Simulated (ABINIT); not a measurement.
# AlH3 (Pm-3m): zone-centre phonons, part 3 of 3

Which modes does AlH3 (Pm-3m) have at the zone centre?

ABINIT 10.8.3; DFT LDA, scalar-relativistic, plane waves, HGH norm-conserving pseudopotentials.

So far. Step 6 (Ground state): The cell stands at -0.87 GPa: the relaxation ran with a smoothed and higher cutoff, and the difference is a stress of the finite basis. Step 7 (Zone-centre response): The acoustic modes at Γ come out as far as 1.6 cm⁻¹ from zero, where they should vanish, a small numerical error. The relaxed cell has a = 3.387 Å (conventional setting).

The structure was built from a prototype and need not be the compound's stable phase.

### Step 8. Modes with the sum rule

anaddb reads the merged derivatives and imposes the acoustic sum rule.

Contents of anaddb.abi:

```
ddb_filepath "gamma_DDB"
output_file "anaddb.abo"
outdata_prefix "anaddb"
asr 1
chneut 1
enunit 2
eivec 1
nph1l 1
qph1l 0.0 0.0 0.0 1.0
```

Contents of mrgddb.in:

```
gamma_DDB
merged
2
dfpt_gammao_DDB
gso_DDB
```

The run is started by

```sh
$ mrgddb < mrgddb.in > mrgddb.log
$ OMP_NUM_THREADS=1 anaddb anaddb.abi > anaddb.log
```

anaddb.abo, the main output file:

```text
-outvars_anaddb: echo values of input variables ----------------------

 Miscellaneous information :
      enunit         2
       eivec         1
         asr         1
 First list of wavevector (reduced coord.) :
       nph1l         1
       qph1l
                     0.00000000E+00  0.00000000E+00  0.00000000E+00    1.000E+00

================================================================================

 read the DDB information and perform some checks

  ==== Info on the Cryst% object ====
 Real(R)+Recip(G) space primitive vectors, cartesian coordinates (Bohr,Bohr^-1):
 R(1)=  6.4007143  0.0000000  0.0000000  G(1)=  0.1562326  0.0000000  0.0000000
 R(2)=  0.0000000  6.4007143  0.0000000  G(2)=  0.0000000  0.1562326  0.0000000
 R(3)=  0.0000000  0.0000000  6.4007143  G(3)=  0.0000000  0.0000000  0.1562326
 Unit cell volume ucvol=  2.6223178E+02 bohr^3
 Angles (23,13,12)=  9.00000000E+01  9.00000000E+01  9.00000000E+01 degrees
 Time-reversal symmetry is present
 Reduced atomic positions [iatom, xred, symbol]:
    1)    0.0000000  0.0000000  0.0000000  Al
    2)    0.5000000  0.0000000  0.0000000   H
    3)    0.0000000  0.5000000  0.0000000   H
    4)    0.0000000  0.0000000  0.5000000   H

 DDB file with 3 blocks has been read.

================================================================================

 Treat the first list of vectors

  Phonon wavevector (reduced coordinates) :  0.00000  0.00000  0.00000
 Phonon energies in Hartree :
   0.000000E+00  0.000000E+00  0.000000E+00  2.143488E-03  2.143488E-03
   2.143488E-03  2.539809E-03  2.539809E-03  2.539809E-03  8.556003E-03
   8.556003E-03  8.556003E-03
 Phonon energies in meV     :
-  0.000000E+00  0.000000E+00  0.000000E+00  5.832728E+01  5.832728E+01
-  5.832728E+01  6.911174E+01  6.911174E+01  6.911174E+01  2.328207E+02
-  2.328207E+02  2.328207E+02
 Phonon frequencies in cm-1    :
-  0.000000E+00  0.000000E+00  0.000000E+00  4.704413E+02  4.704413E+02
-  4.704413E+02  5.574237E+02  5.574237E+02  5.574237E+02  1.877826E+03
-  1.877826E+03  1.877826E+03
 Phonon frequencies in Thz     :
-  0.000000E+00  0.000000E+00  0.000000E+00  1.410347E+01  1.410347E+01
-  1.410347E+01  1.671114E+01  1.671114E+01  1.671114E+01  5.629579E+01
-  5.629579E+01  5.629579E+01
 Phonon energies in Kelvin  :
-  0.000000E+00  0.000000E+00  0.000000E+00  6.768600E+02  6.768600E+02
-  6.768600E+02  8.020084E+02  8.020084E+02  8.020084E+02  2.701772E+03
-  2.701772E+03  2.701772E+03

 Eigendisplacements
 (will be given, for each mode : in cartesian coordinates
   for each atom the real part of the displacement vector,
   then the imaginary part of the displacement vector - absolute values smaller than 1.0d-7 are set to zero)
  Mode number    1   Energy    0.000000E+00
 Attention : low frequency mode.
   (Could be unstable or acoustic mode)
-  1  0.00000000E+00  0.00000000E+00  4.27583103E-03
-     0.00000000E+00  0.00000000E+00  0.00000000E+00
-  2  0.00000000E+00  0.00000000E+00  4.27583107E-03
-     0.00000000E+00  0.00000000E+00  0.00000000E+00
-  3  0.00000000E+00  0.00000000E+00  4.27583107E-03
-     0.00000000E+00  0.00000000E+00  0.00000000E+00
-  4  0.00000000E+00  0.00000000E+00  4.27583106E-03
-     0.00000000E+00  0.00000000E+00  0.00000000E+00
  Mode number    2   Energy    0.000000E+00
 Attention : low frequency mode.
   (Could be unstable or acoustic mode)
-  1  5.24582664E-07  4.27583100E-03  0.00000000E+00
-     0.00000000E+00  0.00000000E+00  0.00000000E+00
-  2  5.24582667E-07  4.27583104E-03  0.00000000E+00
-     0.00000000E+00  0.00000000E+00  0.00000000E+00
-  3  5.24582668E-07  4.27583103E-03  0.00000000E+00
-     0.00000000E+00  0.00000000E+00  0.00000000E+00
-  4  5.24582668E-07  4.27583104E-03  0.00000000E+00
-     0.00000000E+00  0.00000000E+00  0.00000000E+00
  Mode number    3   Energy    0.000000E+00
 Attention : low frequency mode.
   (Could be unstable or acoustic mode)
-  1  4.27583100E-03 -5.24583096E-07  0.00000000E+00
-     0.00000000E+00  0.00000000E+00  0.00000000E+00
-  2  4.27583103E-03 -5.24583101E-07  0.00000000E+00
-     0.00000000E+00  0.00000000E+00  0.00000000E+00
-  3  4.27583104E-03 -5.24583100E-07  0.00000000E+00
-     0.00000000E+00  0.00000000E+00  0.00000000E+00
-  4  4.27583104E-03 -5.24583101E-07  0.00000000E+00
-     0.00000000E+00  0.00000000E+00  0.00000000E+00
  Mode number    4   Energy    2.143488E-03
-  1  0.00000000E+00  0.00000000E+00 -1.28428469E-03
-     0.00000000E+00  0.00000000E+00  0.00000000E+00
-  2  0.00000000E+00  1.98687717E-07  1.56654986E-02
-     0.00000000E+00  0.00000000E+00  0.00000000E+00
-  3 -3.31626074E-07  0.00000000E+00  1.56654986E-02
-     0.00000000E+00  0.00000000E+00  0.00000000E+00
-  4 -3.31626074E-07  1.98687717E-07  3.04801048E-03
-     0.00000000E+00  0.00000000E+00  0.00000000E+00
  Mode number    5   Energy    2.143488E-03
-  1  2.36726798E-07  1.28428466E-03  0.00000000E+00
-     0.00000000E+00  0.00000000E+00  0.00000000E+00
-  2 -5.61826960E-07 -1.56654984E-02  1.98626586E-07
-     0.00000000E+00  0.00000000E+00  0.00000000E+00
-  3 -2.88755552E-06 -3.04801043E-03  1.98626586E-07
-     0.00000000E+00  0.00000000E+00  0.00000000E+00
-  4 -2.88755552E-06 -1.56654984E-02  0.00000000E+00
-     0.00000000E+00  0.00000000E+00  0.00000000E+00
  Mode number    6   Energy    2.143488E-03
-  1  1.28428466E-03 -2.36726453E-07  0.00000000E+00
-     0.00000000E+00  0.00000000E+00  0.00000000E+00
-  2 -3.04801043E-03  2.88755131E-06 -3.31662692E-07
-     0.00000000E+00  0.00000000E+00  0.00000000E+00
-  3 -1.56654984E-02  5.61826142E-07 -3.31662692E-07
-     0.00000000E+00  0.00000000E+00  0.00000000E+00
-  4 -1.56654984E-02  2.88755131E-06  0.00000000E+00
-     0.00000000E+00  0.00000000E+00  0.00000000E+00
  Mode number    7   Energy    2.539809E-03
-  1  0.00000000E+00  0.00000000E+00  0.00000000E+00
-     0.00000000E+00  0.00000000E+00  0.00000000E+00
-  2  0.00000000E+00  1.51400847E-05 -1.64963329E-02
-     0.00000000E+00  0.00000000E+00  0.00000000E+00
-  3 -4.34729360E-06  0.00000000E+00  1.64963329E-02
-     0.00000000E+00  0.00000000E+00  0.00000000E+00
-  4  4.34729360E-06 -1.51400847E-05  0.00000000E+00
-     0.00000000E+00  0.00000000E+00  0.00000000E+00
  Mode number    8   Energy    2.539809E-03
-  1  0.00000000E+00  0.00000000E+00  0.00000000E+00
-     0.00000000E+00  0.00000000E+00  0.00000000E+00
-  2  0.00000000E+00  1.64963331E-02  1.51390781E-05
-     0.00000000E+00  0.00000000E+00  0.00000000E+00
-  3  3.81990769E-06  0.00000000E+00 -1.51390781E-05
-     0.00000000E+00  0.00000000E+00  0.00000000E+00
-  4 -3.81990769E-06 -1.64963331E-02  0.00000000E+00
-     0.00000000E+00  0.00000000E+00  0.00000000E+00
  Mode number    9   Energy    2.539809E-03
-  1  0.00000000E+00  0.00000000E+00  0.00000000E+00
-     0.00000000E+00  0.00000000E+00  0.00000000E+00
-  2  0.00000000E+00  3.81591633E-06  4.35079751E-06
-     0.00000000E+00  0.00000000E+00  0.00000000E+00
-  3 -1.64963394E-02  0.00000000E+00 -4.35079751E-06
-     0.00000000E+00  0.00000000E+00  0.00000000E+00
-  4  1.64963394E-02 -3.81591633E-06  0.00000000E+00
-     0.00000000E+00  0.00000000E+00  0.00000000E+00
  Mode number   10   Energy    8.556003E-03
-  1  0.00000000E+00  0.00000000E+00  6.32105856E-04
-     0.00000000E+00  0.00000000E+00  0.00000000E+00
-  2  0.00000000E+00  0.00000000E+00  2.90493879E-03
-     0.00000000E+00  0.00000000E+00  0.00000000E+00
-  3  0.00000000E+00  0.00000000E+00  2.90493879E-03
-     0.00000000E+00  0.00000000E+00  0.00000000E+00
-  4  0.00000000E+00  0.00000000E+00 -2.27307148E-02
-     0.00000000E+00  0.00000000E+00  0.00000000E+00
  Mode number   11   Energy    8.556003E-03
-  1  0.00000000E+00 -6.32105856E-04  0.00000000E+00
-     0.00000000E+00  0.00000000E+00  0.00000000E+00
-  2 -1.68490463E-07 -2.90493879E-03  0.00000000E+00
-     0.00000000E+00  0.00000000E+00  0.00000000E+00
-  3  0.00000000E+00  2.27307148E-02  0.00000000E+00
-     0.00000000E+00  0.00000000E+00  0.00000000E+00
-  4  0.00000000E+00 -2.90493879E-03  0.00000000E+00
-     0.00000000E+00  0.00000000E+00  0.00000000E+00
  Mode number   12   Energy    8.556003E-03
-  1  6.32105856E-04  0.00000000E+00  0.00000000E+00
-     0.00000000E+00  0.00000000E+00  0.00000000E+00
-  2 -2.27307148E-02  0.00000000E+00  0.00000000E+00
-     0.00000000E+00  0.00000000E+00  0.00000000E+00
-  3  2.90493879E-03 -1.68490463E-07  0.00000000E+00
-     0.00000000E+00  0.00000000E+00  0.00000000E+00
-  4  2.90493879E-03  0.00000000E+00  0.00000000E+00
-     0.00000000E+00  0.00000000E+00  0.00000000E+00

 Analysis of degeneracies and characters (maximum tolerance=1.00E-06 a.u.)
 For each vibration mode, or group of modes if degenerate,
 the characters are given for each symmetry operation (see the list in the log file).
 Symmetry characters of vibration mode #   1
       degenerate with vibration modes #   2 to    3
  3.0 -3.0 -1.0  1.0 -1.0  1.0 -1.0  1.0  1.0 -1.0 -1.0  1.0  1.0 -1.0 -1.0  1.0
 -0.0  0.0 -0.0  0.0  0.0 -0.0  0.0 -0.0  1.0 -1.0 -1.0  1.0 -1.0  1.0  1.0 -1.0
 -0.0  0.0  0.0 -0.0  0.0 -0.0 -0.0  0.0  1.0 -1.0  1.0 -1.0 -1.0  1.0 -1.0  1.0
 Symmetry characters of vibration mode #   4
       degenerate with vibration modes #   5 to    6
  3.0 -3.0 -1.0  1.0 -1.0  1.0 -1.0  1.0  1.0 -1.0 -1.0  1.0  1.0 -1.0 -1.0  1.0
  0.0 -0.0 -0.0  0.0 -0.0  0.0  0.0 -0.0  1.0 -1.0 -1.0  1.0 -1.0  1.0  1.0 -1.0
  0.0 -0.0 -0.0  0.0  0.0 -0.0 -0.0  0.0  1.0 -1.0  1.0 -1.0 -1.0  1.0 -1.0  1.0
 Symmetry characters of vibration mode #   7
       degenerate with vibration modes #   8 to    9
  3.0 -3.0 -1.0  1.0 -1.0  1.0 -1.0  1.0 -1.0  1.0  1.0 -1.0 -1.0  1.0  1.0 -1.0
 -0.0  0.0 -0.0  0.0  0.0 -0.0  0.0 -0.0 -1.0  1.0  1.0 -1.0  1.0 -1.0 -1.0  1.0
 -0.0  0.0  0.0 -0.0  0.0 -0.0 -0.0  0.0 -1.0  1.0 -1.0  1.0  1.0 -1.0  1.0 -1.0
 Symmetry characters of vibration mode #  10
       degenerate with vibration modes #  11 to   12
  3.0 -3.0 -1.0  1.0 -1.0  1.0 -1.0  1.0  1.0 -1.0 -1.0  1.0  1.0 -1.0 -1.0  1.0
  0.0 -0.0  0.0 -0.0 -0.0  0.0 -0.0  0.0  1.0 -1.0 -1.0  1.0 -1.0  1.0  1.0 -1.0
  0.0 -0.0 -0.0  0.0 -0.0  0.0  0.0 -0.0  1.0 -1.0  1.0 -1.0 -1.0  1.0 -1.0  1.0
-
```

The job ended after 0.76 s (1 thread of Intel Xeon at 2.70GHz, shared host).

This step gave:

```
lowest optical zone-centre mode : 470.4 cm⁻¹
```

No LO-TO term; unit eigenvectors of the mass-weighted matrix, from anaddb's displacements. The modes at Γ (shares of kinetic energy by element, %):

```
mode  frequency (cm⁻¹)  symmetry  Al %  H %
   1               0.0  acoustic    90   10
   2               0.0  acoustic    90   10
   3               0.0  acoustic    90   10
   4             470.4       T1u     8   92
   5             470.4       T1u     8   92
   6             470.4       T1u     8   92
   7             557.4       T2u     0  100
   8             557.4       T2u     0  100
   9             557.4       T2u     0  100
  10            1877.8       T1u     2   98
  11            1877.8       T1u     2   98
  12            1877.8       T1u     2   98
```

Displacements in mode 4 (470.4 cm⁻¹), the largest set to 1:
```
Al1  0.00  0.00 -0.08
H2   0.00  0.00  1.00
H3   0.00  0.00  1.00
H4   0.00  0.00  0.19
```

Displacements in mode 10 (1877.8 cm⁻¹), the largest set to 1:
```
Al1  0.00  0.00  0.03
H2   0.00  0.00  0.13
H3   0.00  0.00  0.13
H4   0.00  0.00 -1.00
```

The rule moves no optical mode by more than 0.1 cm⁻¹.

### Step 9. What came out

| Item | Value |
| --- | --- |
| space group after relaxation | Pm-3m |
| volume per atom | 9.71 Å³ |
| gap on the k-mesh | 0.331 eV |
| highest optical zone-centre mode (no LO-TO term) | 1878 cm⁻¹ |
| lowest optical zone-centre mode | 470.4 cm⁻¹ |
| imaginary optical modes at the zone centre (no q mesh in this session) | none |

In words: At the LDA level the optical modes of AlH3 (Pm-3m) at the zone centre run from 470 to 1878 cm⁻¹. The base run prints -0.87 GPa, mostly the error of a finite basis; the relaxation, with a smoothed and higher cutoff, had brought the cell to rest. A gap of 0.33 eV stands on the final mesh although smearing was kept, so ε∞, Born charges and the LO-TO term are missing. These are harmonic frequencies: anharmonic shifts and widths and the lattice's thermal expansion are left out. The Fermi-Dirac smearing of 0.01 Ha is an electronic temperature of 3158 K, which adds a pressure of its own and can shift the volume and soft modes. In a metal the frequencies hang on the k mesh and the smearing, most of all near Kohn anomalies. The structure is a hypothetical one, built on a prototype.

[Host names and launcher messages were left out of these logs when they were recorded.]

[Logs are printed without paths, hosts, clocks, repeated set-up lines and the standing remarks that a program may print on its own settings, such as how far it seeks lower states.]

[Hosts, paths, dates, database ids (printed as entryN), source tags and the programs' standing remarks are cut or masked in the printed files.]
